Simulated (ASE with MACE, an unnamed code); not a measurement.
# Site preference of Ti in place of W in Σ13 (510)[001] symmetric tilt boundary in W with 12 % Re, 8 of 8 solute atoms at the boundaries (64 atoms)

Aim: make Ti in place of W at several sites of Σ13 (510)[001] symmetric tilt boundary in W with 12 % Re, 8 of 8 solute atoms at the boundaries (64 atoms), relax each, and compare their energies.

Method: Kohn-Sham DFT, PBE, PAW (set soft_2), plane waves, in the unnamed code.

## Step 1: The starting structure

The cell holds 64 atoms: 8 Re and 56 W. Its edges and angles: a = 6.346 Å, b = 8.244 Å, c = 20.843 Å, α = 90.0°, β = 90.0°, γ = 101.1°. It derives from W and Re. Two grains of W, mirror images, two boundaries a cell, the joint chosen and relaxed with the MACE-MP-0b2 potential; the cell scaled by Vegard's rule for 8 Re among 64 atoms, 8 of them put at random on the 21 sites nearest the other grain and the rest on the 21 sites farthest from it; atoms relaxed with that potential at fixed cell. Lattice constants are starting values near those of PBE. Regions: lower grain, 36 atoms (4 Re and 32 W); upper grain, 28 atoms (24 W and 4 Re).

Limits known from the start: Spin–orbit coupling is left out, which matters for the levels of the heavy elements.

## Step 2: Single point at the start

A single point comes first, to see the forces before anything moves.

Contents of input.yaml:

```yaml
crystal:
  lattice:
    - [6.34611, 0.0, 0.0]
    - [-1.58653, 8.08974, 0.0]
    - [0.0, 0.0, 20.84326]
  atoms:
    - { symbol: Re, position: [0.11041, 0.38574, 0.00214] }
    - { symbol: Re, position: [0.19719, 0.79854, 0.9908] }
    - { symbol: Re, position: [0.27518, 0.14596, 0.06158] }
    - { symbol: W, position: [0.39086, 0.60098, 0.07649] }
    - { symbol: W, position: [0.47424, 0.92206, 0.11138] }
    - { symbol: W, position: [0.08012, 0.31869, 0.14391] }
    - { symbol: W, position: [0.16716, 0.69435, 0.18001] }
    - { symbol: W, position: [0.26731, 0.07783, 0.20235] }
    - { symbol: W, position: [0.36533, 0.46535, 0.23164] }
    - { symbol: W, position: [0.45915, 0.84438, 0.26855] }
    - { symbol: W, position: [0.05745, 0.24227, 0.29412] }
    - { symbol: W, position: [0.15884, 0.61724, 0.33191] }
    - { symbol: W, position: [0.24963, 0.00582, 0.35341] }
    - { symbol: W, position: [0.35314, 0.39854, 0.39149] }
    - { symbol: W, position: [0.44213, 0.74892, 0.42242] }
    - { symbol: W, position: [0.04246, 0.16172, 0.44029] }
    - { symbol: W, position: [0.12778, 0.52181, 0.4953] }
    - { symbol: W, position: [0.22769, 0.91583, 0.49989] }
    - { symbol: W, position: [0.2858, 0.13816, 0.93845] }
    - { symbol: Re, position: [0.38716, 0.56397, 0.92455] }
    - { symbol: Re, position: [0.48713, 0.90897, 0.89159] }
    - { symbol: W, position: [0.08596, 0.31826, 0.85937] }
    - { symbol: W, position: [0.17583, 0.68986, 0.82787] }
    - { symbol: W, position: [0.26786, 0.06793, 0.79688] }
    - { symbol: W, position: [0.36532, 0.45094, 0.76316] }
    - { symbol: W, position: [0.46102, 0.83659, 0.73692] }
    - { symbol: W, position: [0.05652, 0.2246, 0.7066] }
    - { symbol: W, position: [0.15464, 0.60659, 0.67709] }
    - { symbol: W, position: [0.24829, 0.98571, 0.64558] }
    - { symbol: W, position: [0.35157, 0.40299, 0.60092] }
    - { symbol: Re, position: [0.43754, 0.74714, 0.57969] }
    - { symbol: W, position: [0.03994, 0.15441, 0.56508] }
    - { symbol: W, position: [0.58523, 0.38398, 0.00224] }
    - { symbol: W, position: [0.70221, 0.78785, 0.99898] }
    - { symbol: W, position: [0.78899, 0.14331, 0.06306] }
    - { symbol: W, position: [0.89031, 0.55724, 0.07492] }
    - { symbol: W, position: [0.97725, 0.88964, 0.10103] }
    - { symbol: W, position: [0.58001, 0.33366, 0.13975] }
    - { symbol: W, position: [0.66953, 0.69916, 0.17434] }
    - { symbol: W, position: [0.76847, 0.07554, 0.20239] }
    - { symbol: W, position: [0.86219, 0.46625, 0.23425] }
    - { symbol: W, position: [0.96053, 0.85598, 0.26436] }
    - { symbol: W, position: [0.55742, 0.23213, 0.29122] }
    - { symbol: W, position: [0.66027, 0.61818, 0.32481] }
    - { symbol: W, position: [0.74925, 0.00241, 0.35603] }
    - { symbol: W, position: [0.84847, 0.39961, 0.39422] }
    - { symbol: W, position: [0.93448, 0.75531, 0.4191] }
    - { symbol: W, position: [0.53795, 0.16011, 0.43991] }
    - { symbol: W, position: [0.63031, 0.52237, 0.49715] }
    - { symbol: Re, position: [0.73118, 0.91442, 0.50263] }
    - { symbol: W, position: [0.78837, 0.15177, 0.93866] }
    - { symbol: W, position: [0.88605, 0.55826, 0.92398] }
    - { symbol: W, position: [0.96863, 0.9091, 0.88842] }
    - { symbol: W, position: [0.57764, 0.31505, 0.8571] }
    - { symbol: W, position: [0.66985, 0.68573, 0.82657] }
    - { symbol: W, position: [0.7681, 0.07316, 0.79447] }
    - { symbol: W, position: [0.86871, 0.45651, 0.76761] }
    - { symbol: W, position: [0.96167, 0.83682, 0.73568] }
    - { symbol: W, position: [0.55756, 0.22346, 0.70523] }
    - { symbol: W, position: [0.65254, 0.60503, 0.67595] }
    - { symbol: W, position: [0.74739, 0.97985, 0.64578] }
    - { symbol: W, position: [0.8529, 0.39703, 0.60677] }
    - { symbol: Re, position: [0.93554, 0.73946, 0.57897] }
    - { symbol: W, position: [0.54188, 0.15564, 0.56446] }
kpoints:
  mp_grid: { grid: [3, 2, 1] }
hamiltonian:
  xc: pbe
scf:
  occupations: { method: fermi_dirac, width: 0.1 }
output:
  forces: true
```

On the command line:

```
$ dft run input.yaml --threads 6 --pin off --max-ram 102400MiB --backend cuda --events-out ev --progress --plain --runs-dir out
```

Numbers of over 12 decimals in the logs are rounded to 6 here.

The log of the run:

```text
Engine: dft, x86_64-unknown-linux-gnu
Pseudopotentials: kind: paw
Pseudopotential: Re, paw, valence charge 15, recommended cutoff 420 eV (normal), Re.paw
Pseudopotential: W, paw, valence charge 14, recommended cutoff 420 eV (normal), W.paw
[... 5 lines on functional and potentials left out ...]
device memory: the entry about to start is reckoned to put 18.2 GiB on a device that reports 58.3 GiB free
GPU FFT provider: cuFFT
GPU libraries: cuBLAS 13.8.2, cuFFT 12.4.0, cuSOLVER 12.3.4
Crystal: 64 atoms, lattice volume = 1070.059 Å³
Basis set: ecut = 420 eV, 20913 PW (Γ), exchange–correlation on 90×120×288 points (8 copies of the dense FFT grid, shifted against one another)
Bands: 543, of which v1, the nominal top of the filled ones, is band 452 counted from 1 (451 counted from 0)
Symmetry: 1 space group operations
Space group: P1 (ITA 1), of the structure as read, at distance tolerance 1.0e-4 Å
k-points: 4 of 6 (time reversal used)
[... 5 lines on functional and potentials left out ...]
Initial density: superposition of atomic densities (neutral atoms: chi_scale 0, normalization atom), corrected by the library's trained network
Initial wavefunctions: pseudopotential atomic-orbital guess
GPU buffer pool allocated for 388800 grid points (all kernels)
GPU transforms: local potential and band sums: pruned to the plane-wave sphere, on 45×60×144
Functional: x = pbe(κ = 0.804, μ = 0.219515), c = pbe(β = 0.066725)
SCF iter   1: F=—  HF=-668478.399507 eV  |F-HF|=—  |Δ(HF+E_count)|=         —  Δρ=7.04e-3  dr2=3.54e0  ethr=1.77e-3  ⟨swp⟩=4.0  Hψ=7056  notcnv=0
preconditioner: auto → Kerker (q_TF=auto, 2.653 Å⁻¹)  [metal: Δε(μ)=0.022 eV  Ē_g=4.759 eV  σ=0.100 eV  W_gap=0.05  n_scr=338 (ndim 8)  ℏωp=22.5 eV  f_vac=0.000  D(μ)=44.53/eV (n_scr^D=366)]
SCF iter   2: F=—  HF=-668478.316747 eV  |F-HF|=—  |Δ(HF+E_count)|=   8.28e-2  Δρ=3.89e-3  dr2=1.24e0  ethr=3.91e-4  ⟨swp⟩=1.0  Hψ=2500  notcnv=0
SCF iter   3: F=—  HF=-668478.279327 eV  |F-HF|=—  |Δ(HF+E_count)|=   3.74e-2  Δρ=4.64e-4  dr2=1.99e-2  ethr=1.37e-4  ⟨swp⟩=1.0  Hψ=2172  notcnv=0
SCF iter   4: F=—  HF=-668478.278716 eV  |F-HF|=—  |Δ(HF+E_count)|=   6.10e-4  Δρ=1.08e-4  dr2=8.01e-4  ethr=2.20e-6  ⟨swp⟩=1.8  Hψ=2739  notcnv=0
SCF iter   5: F=—  HF=-668478.274136 eV  |F-HF|=—  |Δ(HF+E_count)|=   4.58e-3  Δρ=2.50e-5  dr2=4.58e-5  ethr=8.86e-8  ⟨swp⟩=2.0  Hψ=2395  notcnv=0
SCF iter   6: F=—  HF=-668478.280118 eV  |F-HF|=—  |Δ(HF+E_count)|=   5.98e-3  Δρ=6.11e-6  dr2=2.74e-6  ethr=5.06e-9  ⟨swp⟩=2.0  Hψ=2190  notcnv=0
SCF iter   7: F=—  HF=-668478.280118 eV  |F-HF|=—  |Δ(HF+E_count)|=   2.21e-9  Δρ=1.63e-6  dr2=1.24e-7  ethr=3.03e-10  ⟨swp⟩=2.0  Hψ=2626  notcnv=0
SCF iter   8: F=-668478.280118 eV  HF=-668478.280118 eV  |F-HF|=4.54e-9  |Δ(HF+E_count)|=    0.00e0  Δρ=4.26e-7  dr2=6.33e-9  ethr=1.11e-11  ⟨swp⟩=3.8  Hψ=5313  notcnv=0
SCF 1 converged in 8 iterations: F = -668478.280118 eV  dr2 = 6.33e-9
  greatest PAW one-centre occupation: 1.000 electrons in one spin orbital (limit 2), on the Re atom at site 49 (counted from 0), in its partial waves of l = 0
SCF converged after 8 iterations
Free energy (F): -668478.280118 eV
Harris-Foulkes:  -668478.280118 eV  (|F-HF|=4.54e-9)
Internal energy: -668476.793678 eV  (E = F + TS)
E sigma→0 (E₀):  -668477.536898 eV
Entropy (-TS):   -1.486440 eV (-23.226 meV/atom)
Fermi energy:    21.112760 eV
--- Per-component energies (eV) ---
  E_band       = -6510.622776
  E_kinetic    = 29409.514244
  E_local      = -43770.030681  (includes V_loc(G=0)·N_el)
  E_nonlocal   = 427.624885
  E_hartree    = 15650.790679
  E_xc         = -18131.911983
  E_vxc        = -15741.389166  (∫ρ·V_xc dr)
  E_paw        = -548765.272549  (= ΣΔE_a)
  E_vpaw       = -8137.921540  (= ΣTr[D̂ρ^β])
  E_aug_tail   = -0.003857  (compensation charges beyond the density's cutoff)
  E_ewald      = -103297.504415
  E_smearing   = -1.486440  (= −TS)
  E_closure    = -0.000000  (closes the sum)
  Σ components = -668478.280118   (vs F -668478.280118, Δ=0.00e0)
--- Forces (eV/Å), atoms counted from 1 ---
  atom   1  Re    -0.94029427    -0.34825200    -0.20309958
  atom   2  Re    -0.10990494     0.37623982    -0.01842069
  atom   3  Re     0.26408182     0.14499188     0.12806460
  atom   4  W      0.14084120    -1.93499568    -0.39498841
  atom   5  W     -0.00817931     0.37226480     0.52139097
  atom   6  W      0.06715996    -0.21982853     0.12892273
  atom   7  W      0.22026918     0.10281019    -0.45354440
  atom   8  W     -0.16693390     0.33846458     0.53681041
  atom   9  W     -0.13500298     0.23969514     0.90427495
  atom  10  W      0.00694301     0.59250773    -0.61755688
  atom  11  W      0.16930109    -0.39472485    -0.10542710
  atom  12  W     -0.33761660     0.02043033    -1.17395534
  atom  13  W      0.02229043    -0.37123106     0.37555516
  atom  14  W     -0.09034372    -1.32828789    -1.04740479
[...]
atom  63  Re     0.12800495     0.76521420     0.10483620
  atom  64  W      0.00449848    -0.38258134    -0.22192504
  max |Σ_I F_I| component: 3.84e-5 eV/Å
```

Run time: 4.2 s. Hardware: 1 × NVIDIA H100 80GB HBM3 with 6 threads of AMD EPYC 7R13 (Zen 3), shared host; peak memory 1.3 GiB; 8.3 s of CPU time.

The column dr2 measures how far the density is from self-consistency, as an energy; F and HF (Harris–Foulkes) agree once it is small.

That memory is the host's; the program planned 18.2 GiB on the GPU.

The r.m.s. force at the start is 0.51 eV/Å.

## Step 3: Relaxation

With the cell held, the atoms are moved downhill towards a nearby minimum.

Contents of input.yaml:

```yaml
crystal:
  lattice:
    - [6.34611, 0.0, 0.0]
    - [-1.58653, 8.08974, 0.0]
    - [0.0, 0.0, 20.84326]
  atoms:
    [... the 64 atom lines of step 2 ...]
kpoints:
  mp_grid: { grid: [3, 2, 1] }
hamiltonian:
  xc: pbe
scf:
  occupations: { method: fermi_dirac, width: 0.1 }
output:
  forces: true
relax:
  f_tol: 0.05
  max_steps: 150
```

The log of the run:

```text
[...]
GPU FFT provider: cuFFT
GPU libraries: cuBLAS 13.8.2, cuFFT 12.4.0, cuSOLVER 12.3.4
Crystal: 64 atoms, lattice volume = 1070.059 Å³
Basis set: ecut = 420 eV, 20913 PW (Γ), exchange–correlation on 90×120×288 points (8 copies of the dense FFT grid, shifted against one another)
Bands: 543, of which v1, the nominal top of the filled ones, is band 452 counted from 1 (451 counted from 0)
Symmetry: 1 space group operations
[...]
k-points: 4 of 6 (time reversal used)
[...]
GPU buffer pool allocated for 388800 grid points (all kernels)
[...]
SCF iter   1: F=—  HF=-668478.399507 eV  |F-HF|=—  |Δ(HF+E_count)|=         —  Δρ=7.04e-3  dr2=3.54e0  ethr=1.77e-3  ⟨swp⟩=4.0  Hψ=7056  notcnv=0
[...]
SCF iter   6: F=-668478.280116 eV  HF=-668478.280118 eV  |F-HF|=2.11e-6  |Δ(HF+E_count)|=   8.91e-7  Δρ=5.97e-6  dr2=2.39e-6  ethr=5.44e-9  ⟨swp⟩=2.8  Hψ=5168  notcnv=0
SCF 1 converged in 6 iterations: F = -668478.280116 eV  dr2 = 2.39e-6
[...]
relax step   1: F+E_penalty+E_count = -668478.28011562 eV  Δ(F+E_penalty+E_count) = +0.000e0 eV  max|allowed force component| = 1.935e0 eV/Å  Δτ_max = 0.0000 Å  (6 SCF iters, dr2 threshold 6.25e-5 eV, accepted)
[...]
relax step   2: F+E_penalty+E_count = -668480.43397097 eV  Δ(F+E_penalty+E_count) = -2.154e0 eV  max|allowed force component| = 1.226e0 eV/Å  Δτ_max = 0.1982 Å  (6 SCF iters, dr2 threshold 1.00e-4 eV, accepted)
[...]
relax step   3: F+E_penalty+E_count = -668481.13720997 eV  Δ(F+E_penalty+E_count) = -7.032e-1 eV  max|allowed force component| = 4.021e-1 eV/Å  Δτ_max = 0.2000 Å  (6 SCF iters, dr2 threshold 9.39e-5 eV, accepted)
[...]
relax step   4: F+E_penalty+E_count = -668481.23018497 eV  Δ(F+E_penalty+E_count) = -9.298e-2 eV  max|allowed force component| = 1.845e-1 eV/Å  Δτ_max = 0.1310 Å  (6 SCF iters, dr2 threshold 1.74e-5 eV, accepted)
[...]
relax step   5: F+E_penalty+E_count = -668481.23165791 eV  Δ(F+E_penalty+E_count) = -1.473e-3 eV  max|allowed force component| = 1.817e-1 eV/Å  Δτ_max = 0.0898 Å  (7 SCF iters, dr2 threshold 3.66e-6 eV, accepted)
[...]
relax step   6: F+E_penalty+E_count = -668481.24448523 eV  Δ(F+E_penalty+E_count) = -1.283e-2 eV  max|allowed force component| = 4.284e-2 eV/Å  Δτ_max = 0.0477 Å  (6 SCF iters, dr2 threshold 6.95e-6 eV, accepted)
[...]
relax step   7: F+E_penalty+E_count = -668481.24448560 eV  Δ(F+E_penalty+E_count) = -3.777e-7 eV  max|allowed force component| = 4.286e-2 eV/Å  Δτ_max = 0.0000 Å  (7 SCF iters, accepted)
SCF converged after 7 iterations
Free energy (F): -668481.244486 eV
[...]
Internal energy: -668480.039848 eV  (E = F + TS)
E sigma→0 (E₀):  -668480.642167 eV
Entropy (-TS):   -1.204637 eV (-18.822 meV/atom)
Fermi energy:    21.178235 eV
[...]
--- Forces (eV/Å), atoms counted from 1 ---
  atom   1  Re     0.02999737     0.00212872     0.04171944
  atom   2  Re    -0.00570224    -0.00283454     0.02681197
  atom   3  Re    -0.01148749     0.01753738     0.00470736
  atom   4  W     -0.01522796    -0.00648481     0.00342972
  atom   5  W     -0.01859181    -0.01426135    -0.00839921
  atom   6  W      0.01523086    -0.01549149    -0.02439153
  atom   7  W      0.00806135     0.00675797     0.00863339
  atom   8  W      0.00193731     0.00299947     0.01622783
  atom   9  W     -0.00665812    -0.00499656    -0.00273787
  atom  10  W     -0.00386047     0.00511606    -0.00207424
  atom  11  W     -0.00070257    -0.00230925     0.00613017
  atom  12  W      0.00145312     0.00403527     0.00455812
  atom  13  W      0.00269854    -0.00158394    -0.00980585
  atom  14  W     -0.00137881    -0.01282410    -0.00555733
[...]
atom  63  Re     0.00067174     0.01033180     0.00276171
  atom  64  W      0.00689540     0.00923122    -0.00021032
  max |Σ_I F_I| component: 2.23e-7 eV/Å
--- Relaxed structure (7 steps of the walk, 7 accepted, 0 SCFs on fresh bases) ---
  F+E_penalty+E_count = -668481.24448560 eV   max|allowed force component| = 4.286e-2 eV/Å
  atoms:
    - { symbol: Re, position: [0.094229, 0.378569, -0.00132495] }
    - { symbol: Re, position: [0.207335, 0.818050, 1.006754] }
    - { symbol: Re, position: [0.291401, 0.156218, 0.063326] }
    - { symbol: W, position: [0.386993, 0.552388, 0.077851] }
[...]
- { symbol: W, position: [0.538156, 0.156605, 0.563287] }
```

Elapsed: 18 s, on 1 × NVIDIA H100 80GB HBM3 with 6 threads; peak memory 1.4 GiB.

That memory is the host's; the program planned 18.2 GiB on the GPU.

The relaxation converged after 7 steps, 2.96 eV below its start, with a largest force component of 0.043 eV/Å.

(Part 1 of 3 ends here.)

[Logs are printed without paths, hosts, clocks, repeated set-up lines and the standing remarks that a program may print on its own settings, such as how far it seeks lower states.]

[Hosts, paths, dates, database ids (printed as entryN), source tags and the programs' standing remarks are cut or masked in the printed files.]
